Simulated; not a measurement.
Records of electronic-structure calculations.

**ScB3 (built on the sites of a database entry of ScGa3): relaxing the cell for a phonon run**

The structure is cubic, space group Pm-3m (No. 221). The conventional cell has a = 3.264 Å, b = 3.264 Å, c = 3.264 Å, α = 90.00°, β = 90.00°, γ = 90.00°. Nearest to Sc lie 12 B at 2.31 Å. B has 4 Sc at 2.31 Å and 8 B at 2.31 Å nearest. Farther neighbours are not listed.

| Property | Result |
| --- | --- |
| method | DFT LDA, scalar-relativistic, plane waves, norm-conserving pseudopotentials |
| program | unnamed code |
| settings of one run | cutoff 1061.24 eV, 12×12×12 k-mesh, Methfessel-Paxton occupations, smearing width 0.15 eV |
| cost | 4 runs, 18 s in all on 4 threads of Arm Neoverse V1, shared host (the runs of this entry) |
| notes | The structure was built from a prototype and need not be the compound’s stable phase. The starting cell was built on a prototype and not taken from a measurement, so the phase need not exist. |
| space group after relaxation (within 0.01 Å) | Pm-3m |
| lattice constant a | 3.264 Å |
| lattice constant b | 3.264 Å |
| lattice constant c | 3.264 Å |
| volume per atom | 8.69 Å³ |

The forces vanish by symmetry and the pressure is 0.003 GPa, within the tolerances set. The cell now holds 8.69 Å³/atom. The relaxation keeps the symmetry of its start, so it says nothing on stability against lower symmetry.

[Hosts, paths, dates, database ids (printed as entryN), source tags and the programs' standing remarks are cut or masked in the printed files.]
